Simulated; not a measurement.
The crystal is AlGaP2 (zincblende [001] superlattice) (P-4m2).

The structure was built from a prototype and need not be the compound's stable phase.

```cif
data_structure
_symmetry_space_group_name_H-M 'P 1'
_symmetry_Int_Tables_number 1
_cell_length_a 3.8318
_cell_length_b 3.8318
_cell_length_c 5.4048
_cell_angle_alpha 90.000
_cell_angle_beta 90.000
_cell_angle_gamma 90.000
_cell_volume 79.36
loop_
_atom_site_label
_atom_site_type_symbol
_atom_site_fract_x
_atom_site_fract_y
_atom_site_fract_z
_atom_site_occupancy
Ga1 Ga 0.00000 0.00000 0.12499 1
P2 P 0.50000 0.00000 0.37424 1
Al3 Al 0.50000 0.50000 0.62499 1
P4 P 0.00000 0.50000 0.87574 1
```

The structure was relaxed with LDA. The runs that relaxed it are not among those shown. PAW set soft_2, made with PBE.

Gaps computed with an electronic-structure code without a self-energy: LDA 1.42 eV and LDA+SOC 1.39 eV.

**Question.** What gap should G0W0 on LDA give (4×4×4 mesh, 236 empty bands, screening to 120 eV, default PAW files)?

About 2.10 eV: on its mesh the run moves the gap from 1.42 eV by +0.68 eV. Bands and cutoff are finite, so the gap is not at the basis limit. The miss can reach some tenths of an eV and take either sign; the mesh is an error of its own. The 4×4×4 mesh is coarse for this cell (its supercell is 15 Å along the shortest edge). The RPA ε∞ on it, from the LDA start, is 10.10 and 12.04; such meshes misread the long-range screening, most where the gap is narrow. The many-body steps are scalar-relativistic: spin-orbit coupling is not in them.

Run times and hardware (AlGaP2, 4 atoms, cutoff 420 eV), all on 1 × NVIDIA H100 80GB HBM3 (shared by up to 6 runs) with 3 threads of AMD EPYC 7R13 (Zen 3), shared host:

| run | level | k-mesh | empty bands | screening cutoff | frequencies | wall time |
| --- | --- | --- | --- | --- | --- | --- |
| SCF and bands | LDA | 6×6×4 | – | – | – | 5 s |
| G0W0 | LDA | 4×4×4 | 236 | 120 eV | contour deformation | 20 s |
| SCF and bands | LDA, spin-orbit | 6×6×4 | – | – | – | 4.3 s |

[Paths, hosts, dates, memory and timing lines, banners, echoed tables and standing remarks are left out of the program output.]

[Logs are printed without paths, hosts, clocks, repeated set-up lines and the standing remarks that a program may print on its own settings, such as how far it seeks lower states.]

[Runs of the session that timed out or met a known fault of the program may be left out.]

[Cells called generated may have been cut or substituted from an entry of the Crystallography Open Database or the Materials Project.]

[Hosts, paths, dates, database ids (printed as entryN), source tags and the programs' standing remarks are cut or masked in the printed files.]
